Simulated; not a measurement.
# One crystal, many levels of theory: SnI2 (1T monolayer), part 2 of 2

Wanted: a ladder of band gaps for SnI2 (1T monolayer), from density functionals to G0W0.

Density functionals, hybrids and G0W0, plane waves, PAW. Known limits of the many-body steps: finite bands, screening cutoff and k mesh; no spin-orbit coupling in G0W0; screening cutoff under 40 eV in some runs.

So far. Step 5 (HSE06 on the 6×6×1 mesh): Over mesh and listed points the gap is 2.703 eV, from k = (0.133, 0.133, 0.000) to k = Γ. The least direct gap found is 3.086 eV, at k = Γ. On the 6×6×1 mesh alone the same run gives 2.734 eV, so that mesh misses an edge of HSE06: 2.734 − 2.703 = +0.031 eV. HSE06 against PBE: 2.703 − 2.046 = +0.657 eV, with the same mesh, files and cutoff, and both edges at the same k points.

In doubt: masses and optical values from hybrid runs of this build are listed as unsure (step 8), which bears on the screening that GW takes from such a start.

## Step 7: G0W0@PBE, 6×6×1 mesh, 1453 empty bands, screening to 110 eV

G0W0 replaces the xc potential by a self-energy built once from the orbitals of the start. Levels are corrected in the window of bands that the input names, at points of the mesh.

This step: G0W0 on PBE, plane waves, PAW.

Contents of input.yaml:

```yaml
crystal:
  lattice:
    - [4.575192308, 0.0, 0.0]
    - [-2.287596154, 3.962232766, 0.0]
    - [0.0, 0.0, 30.6]
  atoms:
    - { symbol: Sn, position: [0.0, 0.0, 0.5] }
    - { symbol: I, position: [0.3333333333, 0.6666666667, 0.5603230293] }
    - { symbol: I, position: [0.6666666667, 0.3333333333, 0.4396769707] }
  periodic: [true, true, false]
kpoints:
  mp_grid: { grid: [6, 6, 1] }
hamiltonian:
  xc: pbe
scf:
  occupations: { method: fixed }
  convergence: { dr2_threshold: 1.0e-10 }
gw:
  n_empty_bands: 1453
  ecut_chi: 110.0
  qp_bands: [v2, c2]
  qp_kpoints: band_edges
  screening: { model: contour_deformation }
```

Started as:

```sh
dft run input.yaml --threads 3 --pin off --max-ram 92160MiB --backend cuda --events-out ev --progress --plain --runs-dir out --devices 1 --max-vram 13GiB
```

Numbers of over 12 decimals in the logs are rounded to 6 here.

The program printed:

```text
GPUs: using 1 of 1 available (devices: 1).
[...]
GPU FFT provider: cuFFT
GPU libraries: cuBLAS 13.8.2, cuFFT 12.4.0, cuSOLVER 12.3.4
Crystal: 3 atoms, lattice volume = 554.716 Å³
Basis set: ecut = 420 eV, 10873 PW (Γ)
Bands: 29, of which v1, the nominal top of the filled ones, is band 24 counted from 1 (23 counted from 0)
Symmetry: 12 space group operations
[...]
k-points: 7 of 36
[...]
1    26     -2.9083    -8.2472    -3.3356   -12.0600  0.7619    -2.4256    -2.4311  root
[...]
6    23     -7.2834   -16.7293     1.9050   -13.7692  0.7189    -8.3826    -8.3385  root
     6    24     -6.1169   -16.4595     0.9644   -14.5252  0.7453    -7.1135    -7.0868  root
     6    25     -2.4819    -8.3505    -3.4099   -12.2721  0.7575    -1.9635    -1.9703  root
     6    26     -2.4819    -8.3505    -3.4099   -12.2721  0.7575    -1.9635    -1.9703  root
[key lines of the parts left out:]
SCF converged after 9 iterations
Free energy (F): -21051.620100 eV
Fermi energy:    -6.032538 eV
```

Elapsed: 2 min, on 1 × NVIDIA H100 80GB HBM3 (shared by 6 runs) with 3 threads of AMD EPYC 7R13 (Zen 3), shared host; peak memory 5.6 GiB; 3.1 min of CPU time.

Numbers from this step:

- bands summed: 1477
- plane waves in the screening matrix: 1433
- G0W0 gap over the corrected points: 3.444 eV
- k of the valence top: 0, 0.1667, 0
- k of the conduction bottom: 0, 0, 0
- starting gap on the mesh: 2.075 eV
- Z at the valence top: 0.7482
- Z at the conduction bottom: 0.7780
- least direct G0W0 gap over the corrected points: 3.826 eV

Over all 7 irreducible mesh points the G0W0 gap is 3.444 eV, from k = (0.000, 0.167, 0.000) to k = Γ. The PBE gap of this run on the mesh is 2.075 eV. Other states bound it: the two that bound the G0W0 gap lie 2.078 eV apart in PBE, so state for state the correction is 3.444 − 2.078 = +1.366 eV, while gap against gap it is 3.444 − 2.075 = +1.369 eV.

## Step 8: G0W0@HSE06, 6×6×1 mesh, 675 empty bands, screening to 66 eV

This step: G0W0 on HSE06, plane waves, PAW.

Changes to input.yaml since step 7:

```diff
@@ -13,9 +13,8 @@
 hamiltonian:
-  xc: pbe
+  xc: hse06
 scf:
   occupations: { method: fixed }
-  convergence: { dr2_threshold: 1.0e-10 }
 gw:
-  n_empty_bands: 1453
-  ecut_chi: 110.0
+  n_empty_bands: 675
+  ecut_chi: 66.0
   qp_bands: [v2, c2]
```

The program printed:

```text
GPUs: using 1 of 1 available (devices: 1).
[...]
GPU FFT provider: cuFFT
GPU libraries: cuBLAS 13.8.2, cuFFT 12.4.0, cuSOLVER 12.3.4
Crystal: 3 atoms, lattice volume = 554.716 Å³
Basis set: ecut = 420 eV, 10873 PW (Γ)
Bands: 29, of which v1, the nominal top of the filled ones, is band 24 counted from 1 (23 counted from 0)
Symmetry: 12 space group operations
[...]
k-points: 7 of 36
[...]
1    25     -3.3057    -7.2800    -2.9567   -10.7682  0.8030    -2.7697    -2.7743  root
     1    26     -2.7188    -7.9331    -3.0104   -11.5236  0.7951    -2.1328    -2.1387  root
[...]
6    23     -8.0128   -16.7722     1.7963   -14.4784  0.7576    -8.5165    -8.5103  root
     6    24     -6.6276   -16.4658     0.9776   -14.9847  0.7823    -7.1355    -7.1310  root
     6    25     -2.2605    -8.0508    -3.0499   -11.7120  0.7918    -1.6422    -1.6492  root
     6    26     -2.2605    -8.0508    -3.0499   -11.7120  0.7918    -1.6422    -1.6492  root
[key lines of the parts left out:]
Free energy (F): -21064.994081 eV
Fermi energy:    -6.534668 eV
```

Elapsed: 2.6 min, on 1 × NVIDIA H100 80GB HBM3 (shared by 6 runs) with 3 threads; peak memory 3.4 GiB; 3.1 min of CPU time.

This step gave:

```yaml
bands_summed: 699
plane_waves_in_the_screening_matrix: 611
g0w0_gap_over_the_corrected_points: 3.716 eV
k_of_the_valence_top: 0, 0.1667, 0
k_of_the_conduction_bottom: 0, 0, 0
starting_gap_on_the_mesh: 2.734 eV
z_at_the_valence_top: 0.7851
z_at_the_conduction_bottom: 0.8081
least_direct_g0w0_gap_over_the_corrected_points: 4.117 eV
```

Over all 7 irreducible mesh points the G0W0 gap is 3.716 eV, from k = (0.000, 0.167, 0.000) to k = Γ. The HSE06 gap of this run on the mesh is 2.734 eV. The two states that bound the G0W0 gap lie that far apart at the start, so the correction of the gap is 3.716 − 2.734 = +0.982 eV. G0W0@HSE06 against G0W0@PBE with 699 bands (a further run, in the table below): 3.716 − 3.348 = +0.368 eV, with the same mesh, files and cutoffs, and both edges at the same k points.

## Step 9: The ladder

Each gap is the least one over the points named; times are wall times on shared hosts, not benchmarks. A G0W0 time includes the run's own self-consistent start. Runs with listed points see these and the mesh alone, so an edge that moves elsewhere is missed. Rows marked * are further runs, not shown as steps, whose inputs differ from the G0W0 step on the same start in the columns given; solver thresholds can differ too.

| level | mesh | files, cutoff | bands summed, screening | points | gap (eV) | valence top | conduction bottom | least direct gap (eV) | time |
| --- | --- | --- | --- | --- | --- | --- | --- | --- | --- |
| PBE | 6×6×1 | soft_2 PAW, 420 eV | - | mesh and path | 2.046 | (0.133, 0.133, 0.000) | Γ | 2.433 | 7.3 s |
| PBE+SOC | 6×6×1 | soft_2 PAW, 420 eV | - | mesh and path | 1.889 | (0.100, 0.100, 0.000) | Γ | 2.202 | 12 s |
| r2SCAN | 6×6×1 | soft_2 PAW, 500 eV | - | mesh and listed points | 2.360 | (0.133, 0.133, 0.000) | Γ | 2.728 | 14 s |
| HSE06 | 6×6×1 | soft_2 PAW, 420 eV | - | mesh and listed points | 2.703 | (0.133, 0.133, 0.000) | Γ | 3.086 | 37 s |
| PBE0 | 6×6×1 | soft_2 PAW, 420 eV | - | mesh and listed points | 3.354 | (0.133, 0.133, 0.000) | Γ | 3.742 | 33 s |
| G0W0@PBE* | 6×6×1 | soft_2 PAW, 420 eV | 262, 33 eV | all 7 irreducible mesh points | 3.179 | (0.000, 0.167, 0.000) | Γ | 3.612 | 28 s |
| G0W0@PBE* | 6×6×1 | soft_2 PAW, 420 eV | 699, 66 eV | all 7 irreducible mesh points | 3.348 | (0.000, 0.167, 0.000) | Γ | 3.751 | 62 s |
| G0W0@PBE | 6×6×1 | soft_2 PAW, 420 eV | 1477, 110 eV | all 7 irreducible mesh points | 3.444 | (0.000, 0.167, 0.000) | Γ | 3.826 | 2 min |
| G0W0@PBE* | 6×6×1 | soft_2 PAW, 420 eV | 2693, 165 eV | all 7 irreducible mesh points | 3.493 | (0.167, 0.167, 0.000) | Γ | 3.867 | 5.6 min |
| G0W0@PBE* | 9×9×1 | soft_2 PAW, 420 eV | 699, 66 eV | all 12 irreducible mesh points | 3.322 | (0.111, 0.111, 0.000) | Γ | 3.761 | 2.7 min |
| G0W0@PBE* | 3×3×1 | soft_2 PAW, 420 eV | 699, 66 eV | all 3 irreducible mesh points | 3.376 | (0.333, 0.333, 0.000) | Γ | 3.689 | 16 s |
| G0W0@HSE06 | 6×6×1 | soft_2 PAW, 420 eV | 699, 66 eV | all 7 irreducible mesh points | 3.716 | (0.000, 0.167, 0.000) | Γ | 4.117 | 2.6 min |

## Step 10: Outcome

* PBE, over mesh and path: 2.046 eV
* PBE+SOC, over mesh and path: 1.889 eV
* r2SCAN, over mesh and listed points: 2.360 eV
* HSE06, over mesh and listed points: 2.703 eV
* PBE0, over mesh and listed points: 3.354 eV
* G0W0@PBE (1477 bands, 6×6×1), over all 7 irreducible mesh points: 3.444 eV
* G0W0@HSE06, over all 7 irreducible mesh points: 3.716 eV
* known limits: finite bands, screening cutoff and k mesh; no spin-orbit coupling in G0W0; screening cutoff under 40 eV in some runs

In words: The rows run from 1.889 eV (PBE+SOC) to 3.716 eV (G0W0@HSE06). They differ in mesh, plane-wave cutoff, bands and screening cutoff of G0W0 and the points over which the gap was sought as well as in level, so only pairs that share these are like for like. HSE06 against PBE: 2.703 − 2.046 = +0.657 eV, with the same mesh, files and cutoff, and both edges at the same k points. PBE0 against HSE06: 3.354 − 2.703 = +0.651 eV, with the same mesh, files and cutoff, and both edges at the same k points. G0W0@HSE06 against G0W0@PBE with 699 bands: 3.716 − 3.348 = +0.368 eV, with the same mesh, files and cutoffs, and both edges at the same k points. G0W0@PBE (1477 bands, 6×6×1) moves the gap of its own start on the mesh by 3.444 − 2.075 = +1.369 eV, with other states at the edges (they lie 2.078 eV apart at the start). Over mesh and path, PBE puts the valence top at k = (0.133, 0.133, 0.000), where no G0W0 correction was computed. The G0W0 gap over the whole zone is therefore not known from this run; at its settings it can only be equal to or under the 3.444 eV found, and no correction is carried over from another point. For the start itself the gap is 2.046 eV over mesh and path and 2.075 eV on the mesh of the G0W0 run. G0W0@HSE06 moves the gap of its own start on the mesh by 3.716 − 2.734 = +0.982 eV, between the same two levels. Over mesh and listed points, HSE06 puts the valence top at k = (0.133, 0.133, 0.000), where no G0W0 correction was computed. The G0W0 gap over the whole zone is therefore not known from this run; at its settings it can only be equal to or under the 3.716 eV found, and no correction is carried over from another point. For the start itself the gap is 2.703 eV over mesh and listed points and 2.734 eV on the mesh of the G0W0 run. What spin-orbit coupling does to the G0W0 levels was not computed, so no sum with the G0W0 gap is formed. For G0W0@PBE: from 262 bands and 33 eV to 2693 bands and 165 eV the gap moves by 3.493 − 3.179 = +0.314 eV (rung by rung 3.179, 3.348, 3.444, 3.493 eV); bands and screening cutoff rise together, so their parts are not told apart. The states that bound the gap change along the series, so no limit is drawn and it is not known. The other G0W0 rows are shown at one basis each (699 bands), so their distance from the limit is not known here. With the 9×9×1 mesh in place of the 6×6×1 mesh and all else as in the G0W0@PBE row with 699 bands, the gap differs by 3.322 − 3.348 = −0.026 eV, and that of the start by 2.047 − 2.075 = −0.028 eV; an edge lies at another k point, so this need not be the shift of one pair of states. With the 3×3×1 mesh in place of the 6×6×1 mesh and all else as in the G0W0@PBE row with 699 bands, the gap differs by 3.376 − 3.348 = +0.028 eV, and that of the start by 2.157 − 2.075 = +0.082 eV; an edge lies at another k point, so this need not be the shift of one pair of states. For the further run with 699 bands on the 6×6×1 mesh, the program warns: eigensolver not converged. For the further run with 2693 bands on the 6×6×1 mesh, the program warns: subspace factor gpu capped. For the further run with 699 bands on the 9×9×1 mesh, the program warns: eigensolver not converged. For the further run with 699 bands on the 3×3×1 mesh, the program warns: eigensolver not converged. The G0W0 runs are scalar-relativistic. G0W0 is shown with one set of atomic data (soft_2 PAW), so the error from the files is not known here. A screening cutoff under 40 eV is crude: G0W0@PBE with 262 bands at 33 eV.

[Paths, hosts, dates, memory and timing lines, banners, echoed tables and standing remarks are left out of the program output.]

[Logs are printed without paths, hosts, clocks, repeated set-up lines and the standing remarks that a program may print on its own settings, such as how far it seeks lower states.]

[Runs of the session that timed out or met a known fault of the program may be left out.]

[Cells called generated may have been cut or substituted from an entry of the Crystallography Open Database or the Materials Project.]

[Hosts, paths, dates, database ids (printed as entryN), source tags and the programs' standing remarks are cut or masked in the printed files.]
